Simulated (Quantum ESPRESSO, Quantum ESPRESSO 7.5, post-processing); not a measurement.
**silicene, 1 layer: a series in biaxial strain**

Aim: how the results for silicene, 1 layer change with biaxial strain.

Calculated with Quantum ESPRESSO 7.5; plane-wave DFT, PBE, GBRV ultrasoft pseudopotentials.

Most raw output is cut from this account.

### Step 1. The structure

The cell holds 2 atoms: 2 Si. Cell: a = 3.870 Å, b = 3.870 Å, c = 15.450 Å, α = 90.0°, β = 90.0°, γ = 120.0°. It derives from Si. Vacuum lies along c.

Set-up: Cell and atoms are first relaxed; each strained cell is then held and the atoms relax in it. A periodic run with 15 Å of vacuum in the starting cell gives the vacuum levels, and bands follow along a path.

Members -2, -1, 0, 1 and 2 took the same steps and show in the table alone.

### Step 2. Variable-cell relaxation of the reference

What the set-up leaves free in this member is relaxed.

Contents of ref.relax.in:

```
&control
  prefix = 'ref.relax'
  outdir = './out'
  pseudo_dir = './pseudo'
  nstep = 80
  forc_conv_thr = 0.0004
  calculation = 'vc-relax'
  etot_conv_thr = 1e-06
/
&system
  ibrav = 0
  nat = 2
  ntyp = 1
  ecutwfc = 50
  ecutrho = 250
  occupations = 'smearing'
  smearing = 'fd'
  degauss = 0.004
/
&electrons
  conv_thr = 1e-09
  mixing_beta = 0.4
  electron_maxstep = 120
  mixing_mode = 'plain'
/
&ions
/
&cell
  cell_dofree = '2Dxy'
  press_conv_thr = 0.3
/
ATOMIC_SPECIES
  Si  28.0850  si_pbe_v1.uspp.F.UPF
CELL_PARAMETERS angstrom
  3.87000000000000 0.00000000000000 0.00000000000000
  -1.93500000000000 3.35151831264578 0.00000000000000
  0.00000000000000 0.00000000000000 15.45000000000000
ATOMIC_POSITIONS crystal
  Si  0.666666666700 0.333333333300 0.485436893204
  Si  0.333333333300 0.666666666700 0.514563106796
K_POINTS automatic
  12 12 1 0 0 0
```

Run with:

```
> OMP_NUM_THREADS=1 mpirun -n 4 pw.x -nk 4 -in ref.relax.in > ref.relax.out
```

The job ended after 42 s (4 MPI ranks of Intel Xeon Platinum 8488C (Sapphire Rapids), shared host; peak memory 0.65 GiB).

Little changed from the start: no atom moved by 0.005 Å and no cell edge by 0.1 %.

 The last row is no step: it is a fresh SCF in the final cell with a new plane-wave basis, +0 meV from the row before.

Read from the output:

| Item | Value |
| --- | --- |
| free energy | -259.8602 eV |
| energy at zero smearing | -259.8591 eV |
| Fermi energy | -2.382 eV |

### Step 3. Relaxing the ions, -4 %

Contents of m0.relax.in:

```
&control
  prefix = 'm0.relax'
  outdir = './out'
  pseudo_dir = './pseudo'
  nstep = 40
  forc_conv_thr = 0.0003
  calculation = 'relax'
  tstress = .true.
/
&system
  ibrav = 0
  nat = 2
  ntyp = 1
  ecutwfc = 50
  ecutrho = 250
  occupations = 'smearing'
  smearing = 'fd'
  degauss = 0.002
/
&electrons
  conv_thr = 1e-09
  mixing_beta = 0.4
  electron_maxstep = 120
  mixing_mode = 'plain'
/
&ions
/
ATOMIC_SPECIES
  Si  28.0850  si_pbe_v1.uspp.F.UPF
CELL_PARAMETERS angstrom
  3.71305286976000 0.00000000000000 0.00000000000000
  -1.85652643488000 3.21559811136000 0.00000000000000
  0.00000000000000 0.00000000000000 15.45000000000000
ATOMIC_POSITIONS crystal
  Si  0.666666666700 0.333333333300 0.485443135900
  Si  0.333333333300 0.666666666700 0.514556864100
K_POINTS automatic
  12 12 1 0 0 0
```

Run with:

```
> OMP_NUM_THREADS=1 mpirun -n 4 pw.x -nk 4 -in m0.relax.in > m0.relax.out
```

Wall time 35 s (4 MPI ranks); peak memory 0.57 GiB; 2.3 min of CPU time.

Relaxation path:

| step | energy less that of the first step (eV) | largest force (eV/Å) |
| --- | --- | --- |
| 1 | 0.0000 | 0.4036 |
| 2 | -0.0065 | 0.3787 |
| 3 | -0.0131 | 0.3472 |
| 4 | -0.0219 | 0.2913 |
| 5 | -0.0319 | 0.1883 |
| 6 | -0.0376 | 0.0096 |
| 7 | -0.0376 | 0.0012 |

The atoms that moved most (Å):

```
atom     dx     dy      dz  length
 Si1  0.000  0.000  -0.081   0.081
 Si2  0.000  0.000   0.081   0.081
```

Final coordinates:

```xyz
2
Lattice="3.7131 0.0000 0.0000 -1.8565 3.2156 0.0000 0.0000 0.0000 15.4500" Properties=species:S:1:pos:R:3
Si    1.8565    1.0719    7.4191
Si    0.0000    2.1437    8.0309
```

The relaxation lowers the energy by 19 meV an atom.

This step gave:

- free energy: -259.7439 eV
- energy at zero smearing: -259.7433 eV
- Fermi energy: -2.201 eV

### Step 4. Ground state, -4 %

The self-consistent run of this member.

Contents of m0.scf.in:

```
&control
  prefix = 'm0.scf'
  outdir = './out'
  pseudo_dir = './pseudo'
  calculation = 'scf'
  tprnfor = .true.
/
&system
  ibrav = 0
  nat = 2
  ntyp = 1
  ecutwfc = 40
  ecutrho = 200
  occupations = 'smearing'
  smearing = 'fd'
  degauss = 0.002
  nbnd = 8
/
&electrons
  conv_thr = 1e-09
  mixing_beta = 0.4
  electron_maxstep = 120
  mixing_mode = 'plain'
/
ATOMIC_SPECIES
  Si  28.0850  si_pbe_v1.uspp.F.UPF
CELL_PARAMETERS angstrom
  3.71305286976000 0.00000000000000 0.00000000000000
  -1.85652643488000 3.21559811136000 0.00000000000000
  0.00000000000000 0.00000000000000 15.45000000000000
ATOMIC_POSITIONS crystal
  Si  0.666666666700 0.333333333300 0.480197522800
  Si  0.333333333300 0.666666666700 0.519802477200
K_POINTS automatic
  12 12 1 0 0 0
```

Run with:

```
> OMP_NUM_THREADS=1 mpirun -n 4 pw.x -nk 4 -in m0.scf.in > m0.scf.out
```

Run time: 6.8 s. Hardware: 4 MPI ranks; peak memory 0.49 GiB.

Numbers from this step:

```
free energy                          : -259.7437 eV
energy at zero smearing              : -259.7432 eV
valence top, on the run's zero       : -2.201 eV
conduction bottom, on the run's zero : -2.201 eV
gap by band count                    : 2.09e-9 eV
```

By band count these two levels touch or overlap: there is no gap, and they are no band edges.

### Step 5. Potential by pp.x, -4 %

plot_num = 11 writes the bare and Hartree potential, from which vacuum levels or, in a crystal, the mean potential are read.

Contents of m0.pot.in:

```
&inputpp
  prefix = 'm0.scf'
  outdir = './out'
  filplot = 'm0.pot.dat'
  plot_num = 11
/
```

Run with:

```
> OMP_NUM_THREADS=1 mpirun -n 4 pp.x -in m0.pot.in > m0.pot.out
```

The job ended after 1.2 s (4 MPI ranks; peak memory 0.09 GiB).

This step gave:

```
work function of the upper face                                       : 4.523 eV
slope of the potential above                                          : 6.94e-5 eV/Å
upper vacuum line continued to the top atoms, over the Fermi level    : 4.523 eV
work function of the lower face                                       : 4.523 eV
slope of the potential below                                          : -5.70e-5 eV/Å
lower vacuum line continued to the bottom atoms, over the Fermi level : 4.523 eV
```

Electrostatic potential energy of an electron; zero at the Fermi level. The potential energy, planar mean by z:

z (Å), potential energy, planar mean (eV) and a bar from the least value:
```
      0.0        4.5 ##############################
      0.5        4.5 ##############################
      1.0        4.5 ##############################
      1.5        4.5 ##############################
      2.0        4.5 ##############################
      2.5        4.5 ##############################
      3.0        4.5 ##############################
      3.5        4.5 ##############################
      4.0        4.5 ##############################
      4.5        4.5 ##############################
      5.0        4.5 ##############################
      5.5        4.3 ##############################
      6.0        3.7 #############################
      6.5        1.3 #########################
      7.0       -5.6 #############
      7.5      -12.9 
      8.0      -12.4 #
      8.5       -4.7 ##############
      9.0        1.7 #########################
      9.5        3.8 #############################
     10.0        4.3 ##############################
     10.5        4.5 ##############################
     11.0        4.5 ##############################
     11.5        4.5 ##############################
     12.0        4.5 ##############################
     12.5        4.5 ##############################
     13.0        4.5 ##############################
     13.5        4.5 ##############################
     14.0        4.5 ##############################
     14.5        4.5 ##############################
     15.0        4.5 ##############################
```

### Step 6. Band structure, -4 %

Bands along a path place the edges.

m0.bands.in is the input of step 4 with these lines changed:

```diff
@@ -1,7 +1,6 @@
 &control
-  prefix = 'm0.scf'
+  prefix = 'm0.bands'
   outdir = './out'
   pseudo_dir = './pseudo'
-  calculation = 'scf'
-  tprnfor = .true.
+  calculation = 'bands'
 /
@@ -16,6 +15,6 @@
   degauss = 0.002
-  nbnd = 8
+  nbnd = 10
 /
 &electrons
-  conv_thr = 1e-09
+  conv_thr = 1e-07
   mixing_beta = 0.4
@@ -33,3 +32,7 @@
   Si  0.333333333300 0.666666666700 0.519802477200
-K_POINTS automatic
-  12 12 1 0 0 0
+K_POINTS crystal_b
+4
+  0.0000000000 0.0000000000 0.0000000000 12
+  0.5000000000 0.0000000000 0.0000000000 12
+  0.3333333333 0.3333333333 0.0000000000 12
+  0.0000000000 0.0000000000 0.0000000000 1
```

Run with:

```
> cp -r out/m0.scf.save out/m0.bands.save
> cp out/m0.scf.xml out/m0.bands.xml
> OMP_NUM_THREADS=1 mpirun -n 4 pw.x -nk 4 -in m0.bands.in > m0.bands.out
```

It took 8.7 s on 4 MPI ranks; peak memory 0.35 GiB.

Read from the output:

- gap by band count: 1.44e-9 eV

Band numbers count within the set of bands kept for display. Electronic bands along the path, in eV, zero at the Fermi level; # counts the bands kept:

```csv
point,#1,#2,#3,#4,#5,#6,#7,#8
Γ,-11.25,-3.48,-0.65,-0.65,2.11,3.26,3.52,3.52
halfway,-10.46,-4.10,-2.60,-1.62,2.15,2.51,4.53,5.16
M,-8.76,-7.10,-2.24,-1.09,0.56,1.62,5.37,6.45
halfway,-8.48,-7.10,-3.53,-0.77,0.53,3.55,4.65,6.18
K,-7.65,-7.65,-4.44,0.00,0.00,3.84,6.31,6.75
halfway,-10.20,-4.47,-2.48,-2.36,2.27,3.83,4.44,4.69
Γ,-11.25,-3.48,-0.65,-0.65,2.11,3.26,3.52,3.52
```

By band count these two levels touch or overlap: there is no gap, and they are no band edges.

### Step 7. Relaxing the ions, -3 %

Contents of m1.relax.in:

```
&control
  prefix = 'm1.relax'
  outdir = './out'
  pseudo_dir = './pseudo'
  nstep = 40
  forc_conv_thr = 0.0003
  calculation = 'relax'
  tstress = .true.
/
&system
  ibrav = 0
  nat = 2
  ntyp = 1
  ecutwfc = 50
  ecutrho = 250
  occupations = 'smearing'
  smearing = 'fd'
  degauss = 0.002
/
&electrons
  conv_thr = 1e-09
  mixing_beta = 0.4
  electron_maxstep = 120
  mixing_mode = 'plain'
/
&ions
/
ATOMIC_SPECIES
  Si  28.0850  si_pbe_v1.uspp.F.UPF
CELL_PARAMETERS angstrom
  3.75173050382000 0.00000000000000 0.00000000000000
  -1.87586525191000 3.24909392502000 0.00000000000000
  0.00000000000000 0.00000000000000 15.45000000000000
ATOMIC_POSITIONS crystal
  Si  0.666666666700 0.333333333300 0.485443135900
  Si  0.333333333300 0.666666666700 0.514556864100
K_POINTS automatic
  12 12 1 0 0 0
```

Run with:

```
> OMP_NUM_THREADS=1 mpirun -n 4 pw.x -nk 4 -in m1.relax.in > m1.relax.out
```

The job ended after 39 s (4 MPI ranks; peak memory 0.61 GiB).

Step by step:

```csv
step,energy less that of the first step (eV),largest force (eV/Å)
1,0.0000,0.2760
2,-0.0030,0.2581
3,-0.0061,0.2366
4,-0.0102,0.2007
5,-0.0150,0.1385
6,-0.0186,0.0262
7,-0.0187,0.0033
```

The atoms that moved most (Å):

```
atom     dx     dy      dz  length
 Si1  0.000  0.000  -0.061   0.061
 Si2  0.000  0.000   0.061   0.061
```

The relaxed structure:

```cif
data_structure
_symmetry_space_group_name_H-M 'P 1'
_symmetry_Int_Tables_number 1
_cell_length_a 3.7517
_cell_length_b 3.7517
_cell_length_c 15.4500
_cell_angle_alpha 90.000
_cell_angle_beta 90.000
_cell_angle_gamma 120.000
_cell_volume 188.33
loop_
_atom_site_label
_atom_site_type_symbol
_atom_site_fract_x
_atom_site_fract_y
_atom_site_fract_z
_atom_site_occupancy
Si1 Si 0.66667 0.33333 0.48147 1
Si2 Si 0.33333 0.66667 0.51853 1
```

The relaxation lowers the energy by 9 meV an atom.

Read from the output:

- free energy: -259.7948 eV
- energy at zero smearing: -259.7943 eV
- Fermi energy: -2.252 eV

### Step 8. Ground state, -3 %

Contents of m1.scf.in:

```
&control
  prefix = 'm1.scf'
  outdir = './out'
  pseudo_dir = './pseudo'
  calculation = 'scf'
  tprnfor = .true.
/
&system
  ibrav = 0
  nat = 2
  ntyp = 1
  ecutwfc = 40
  ecutrho = 200
  occupations = 'smearing'
  smearing = 'fd'
  degauss = 0.002
  nbnd = 8
/
&electrons
  conv_thr = 1e-09
  mixing_beta = 0.4
  electron_maxstep = 120
  mixing_mode = 'plain'
/
ATOMIC_SPECIES
  Si  28.0850  si_pbe_v1.uspp.F.UPF
CELL_PARAMETERS angstrom
  3.75173050382000 0.00000000000000 0.00000000000000
  -1.87586525191000 3.24909392502000 0.00000000000000
  0.00000000000000 0.00000000000000 15.45000000000000
ATOMIC_POSITIONS crystal
  Si  0.666666666700 0.333333333300 0.481470415400
  Si  0.333333333300 0.666666666700 0.518529584600
K_POINTS automatic
  12 12 1 0 0 0
```

Run with:

```
> OMP_NUM_THREADS=1 mpirun -n 4 pw.x -nk 4 -in m1.scf.in > m1.scf.out
```

Elapsed: 6.9 s, on 4 MPI ranks; peak memory 0.34 GiB.

This step gave:

* free energy: -259.7946 eV
* energy at zero smearing: -259.7941 eV
* valence top, on the run's zero: -2.252 eV
* conduction bottom, on the run's zero: -2.252 eV
* gap by band count: 2.31e-9 eV

By band count these two levels touch or overlap: there is no gap, and they are no band edges.

### Step 9. Relaxation with pw.x, 3 %

Contents of m7.relax.in:

```
&control
  prefix = 'm7.relax'
  outdir = './out'
  pseudo_dir = './pseudo'
  nstep = 40
  forc_conv_thr = 0.0003
  calculation = 'relax'
  tstress = .true.
/
&system
  ibrav = 0
  nat = 2
  ntyp = 1
  ecutwfc = 50
  ecutrho = 250
  occupations = 'smearing'
  smearing = 'fd'
  degauss = 0.002
/
&electrons
  conv_thr = 1e-09
  mixing_beta = 0.4
  electron_maxstep = 120
  mixing_mode = 'plain'
/
&ions
/
ATOMIC_SPECIES
  Si  28.0850  si_pbe_v1.uspp.F.UPF
CELL_PARAMETERS angstrom
  3.98379630818000 0.00000000000000 0.00000000000000
  -1.99189815409000 3.45006880698000 0.00000000000000
  0.00000000000000 0.00000000000000 15.45000000000000
ATOMIC_POSITIONS crystal
  Si  0.666666666700 0.333333333300 0.485443135900
  Si  0.333333333300 0.666666666700 0.514556864100
K_POINTS automatic
  12 12 1 0 0 0
```

Run with:

```
> OMP_NUM_THREADS=1 mpirun -n 4 pw.x -nk 4 -in m7.relax.in > m7.relax.out
```

It took 50 s on 4 MPI ranks; peak memory 0.67 GiB; 3.3 min of CPU time.

Step by step:

```
step  energy less that of the first step (eV)  largest force (eV/Å)
   1                                   0.0000                0.1392
   2                                  -0.0008                0.1285
   3                                  -0.0015                0.1171
   4                                  -0.0026                0.1006
   5                                  -0.0038                0.0775
   6                                  -0.0051                0.0461
   7                                  -0.0060                0.0072
```

The atoms that moved most (Å):

```csv
atom,dx,dy,dz,length
Si1,0.000,0.000,0.044,0.044
Si2,0.000,0.000,-0.044,0.044
```

Final coordinates:

```xyz
2
Lattice="3.9838 0.0000 0.0000 -1.9919 3.4501 0.0000 0.0000 0.0000 15.4500" Properties=species:S:1:pos:R:3
Si    1.9919    1.1500    7.5442
Si    0.0000    2.3000    7.9058
```

The relaxation lowers the energy by 3 meV an atom.

Read from the output:

```
free energy             : -259.7947 eV
energy at zero smearing : -259.7942 eV
Fermi energy            : -2.498 eV
```

### Step 10. Self-consistent run, 3 %

Contents of m7.scf.in:

```
&control
  prefix = 'm7.scf'
  outdir = './out'
  pseudo_dir = './pseudo'
  calculation = 'scf'
  tprnfor = .true.
/
&system
  ibrav = 0
  nat = 2
  ntyp = 1
  ecutwfc = 40
  ecutrho = 200
  occupations = 'smearing'
  smearing = 'fd'
  degauss = 0.002
  nbnd = 8
/
&electrons
  conv_thr = 1e-09
  mixing_beta = 0.4
  electron_maxstep = 120
  mixing_mode = 'plain'
/
ATOMIC_SPECIES
  Si  28.0850  si_pbe_v1.uspp.F.UPF
CELL_PARAMETERS angstrom
  3.98379630818000 0.00000000000000 0.00000000000000
  -1.99189815409000 3.45006880698000 0.00000000000000
  0.00000000000000 0.00000000000000 15.45000000000000
ATOMIC_POSITIONS crystal
  Si  0.666666666700 0.333333333300 0.488299527900
  Si  0.333333333300 0.666666666700 0.511700472100
K_POINTS automatic
  12 12 1 0 0 0
```

Run with:

```
> OMP_NUM_THREADS=1 mpirun -n 4 pw.x -nk 4 -in m7.scf.in > m7.scf.out
```

Wall time 8.8 s (4 MPI ranks); peak memory 0.45 GiB; 34 s of CPU time.

This step gave:

- free energy: -259.7946 eV
- energy at zero smearing: -259.7941 eV
- valence top, on the run's zero: -2.498 eV
- conduction bottom, on the run's zero: -2.498 eV
- gap by band count: 2.56e-9 eV

By band count these two levels touch or overlap: there is no gap, and they are no band edges.

### Step 11. Relaxing the ions, 4 %

Contents of m8.relax.in:

```
&control
  prefix = 'm8.relax'
  outdir = './out'
  pseudo_dir = './pseudo'
  nstep = 40
  forc_conv_thr = 0.0003
  calculation = 'relax'
  tstress = .true.
/
&system
  ibrav = 0
  nat = 2
  ntyp = 1
  ecutwfc = 50
  ecutrho = 250
  occupations = 'smearing'
  smearing = 'fd'
  degauss = 0.002
/
&electrons
  conv_thr = 1e-09
  mixing_beta = 0.4
  electron_maxstep = 120
  mixing_mode = 'plain'
/
&ions
/
ATOMIC_SPECIES
  Si  28.0850  si_pbe_v1.uspp.F.UPF
CELL_PARAMETERS angstrom
  4.02247394224000 0.00000000000000 0.00000000000000
  -2.01123697112000 3.48356462064000 0.00000000000000
  0.00000000000000 0.00000000000000 15.45000000000000
ATOMIC_POSITIONS crystal
  Si  0.666666666700 0.333333333300 0.485443135900
  Si  0.333333333300 0.666666666700 0.514556864100
K_POINTS automatic
  12 12 1 0 0 0
```

Run with:

```
> OMP_NUM_THREADS=1 mpirun -n 4 pw.x -nk 4 -in m8.relax.in > m8.relax.out
```

Wall time 60 s (4 MPI ranks); peak memory 0.51 GiB.

Step by step:

```
step  energy less that of the first step (eV)  largest force (eV/Å)
   1                                   0.0000                0.1629
   2                                  -0.0011                0.1502
   3                                  -0.0021                0.1367
   4                                  -0.0035                0.1174
   5                                  -0.0052                0.0904
   6                                  -0.0070                0.0546
   7                                  -0.0082                0.0107
   8                                  -0.0083                0.0017
```

The atoms that moved most (Å):

```csv
atom,dx,dy,dz,length
Si1,0.000,0.000,0.057,0.057
Si2,0.000,0.000,-0.057,0.057
```

Final coordinates:

```cif
data_structure
_symmetry_space_group_name_H-M 'P 1'
_symmetry_Int_Tables_number 1
_cell_length_a 4.0225
_cell_length_b 4.0225
_cell_length_c 15.4500
_cell_angle_alpha 90.000
_cell_angle_beta 90.000
_cell_angle_gamma 120.000
_cell_volume 216.49
loop_
_atom_site_label
_atom_site_type_symbol
_atom_site_fract_x
_atom_site_fract_y
_atom_site_fract_z
_atom_site_occupancy
Si1 Si 0.66667 0.33333 0.48910 1
Si2 Si 0.33333 0.66667 0.51090 1
```

The relaxation lowers the energy by 4 meV an atom.

Read from the output:

* free energy: -259.7466 eV
* energy at zero smearing: -259.7461 eV
* Fermi energy: -2.534 eV

### Step 12. Ground state, 4 %

Contents of m8.scf.in:

```
&control
  prefix = 'm8.scf'
  outdir = './out'
  pseudo_dir = './pseudo'
  calculation = 'scf'
  tprnfor = .true.
/
&system
  ibrav = 0
  nat = 2
  ntyp = 1
  ecutwfc = 40
  ecutrho = 200
  occupations = 'smearing'
  smearing = 'fd'
  degauss = 0.002
  nbnd = 8
/
&electrons
  conv_thr = 1e-09
  mixing_beta = 0.4
  electron_maxstep = 120
  mixing_mode = 'plain'
/
ATOMIC_SPECIES
  Si  28.0850  si_pbe_v1.uspp.F.UPF
CELL_PARAMETERS angstrom
  4.02247394224000 0.00000000000000 0.00000000000000
  -2.01123697112000 3.48356462064000 0.00000000000000
  0.00000000000000 0.00000000000000 15.45000000000000
ATOMIC_POSITIONS crystal
  Si  0.666666666700 0.333333333300 0.489102470000
  Si  0.333333333300 0.666666666700 0.510897530000
K_POINTS automatic
  12 12 1 0 0 0
```

Run with:

```
> OMP_NUM_THREADS=1 mpirun -n 4 pw.x -nk 4 -in m8.scf.in > m8.scf.out
```

Wall time 8.3 s (4 MPI ranks); peak memory 0.45 GiB.

Numbers from this step:

- free energy: -259.7465 eV
- energy at zero smearing: -259.7460 eV
- Fermi energy: -2.535 eV
- valence top, on the run's zero: -2.535 eV
- conduction bottom, on the run's zero: -2.535 eV
- gap by band count: 2.58e-9 eV

By band count these two levels touch or overlap: there is no gap, and they are no band edges.

### Step 13. The series side by side

The series in one table, energies over the lowest:

| biaxial strain | energy (eV) | gap along the path (eV) |
| --- | --- | --- |
| -4 % | 0.1153 | 1.444e-09 |
| -3 % | 0.0644 | 1.572e-09 |
| -2 % | 0.0282 | 1.626e-09 |
| -1 % | 0.0068 | 2.866e-09 |
| 0 % | 0.0000 | 1.167e-05 |
| 1 % | 0.0076 | 2.551e-09 |
| 2 % | 0.0292 | 2.454e-09 |
| 3 % | 0.0644 | 2.383e-09 |
| 4 % | 0.1125 | 1.512e-09 |

### Step 14. A check by hand

A parabola through the energies within ±2 % has E = 71.78 eV × ε² +0.027 eV × ε; for the curvature, over A = 12.955 Å² this is 71.78 × 1/12.955 × 16.02 = 89 N/m.

### Step 15. Results

```yaml
c11_c12: 89 N/m
gap_along_the_path_at_minus_4_and_at_4: 1.44e-09, 1.51e-09 eV
```

In words: The series holds 9 members; C11 + C12: 89 N/m (PBE, GBRV ultrasoft). The energy is lowest near zero strain. From -4 % to 4 % the gap along the path stays within 0.000 eV. At every member the bands touch or overlap (a gap of zero or below by band count): the sheet is a semimetal or metal there, levels over a valence top are left blank, and fits across such a change are rough. Semilocal gaps are too small; the 1×1 cell can't ripple over many cells under compression as a free sheet would. No spin-orbit coupling.

[Logs are printed without paths, hosts, clocks, repeated set-up lines and the standing remarks that a program may print on its own settings, such as how far it seeks lower states.]

[Hosts, paths, dates, database ids (printed as entryN), source tags and the programs' standing remarks are cut or masked in the printed files.]

[Maps of the electrostatic potential energy from the unnamed code leave out the sawtooth potential of an applied field or a dipole correction, so their vacuum need not be flat; planar profiles and work functions include it.]
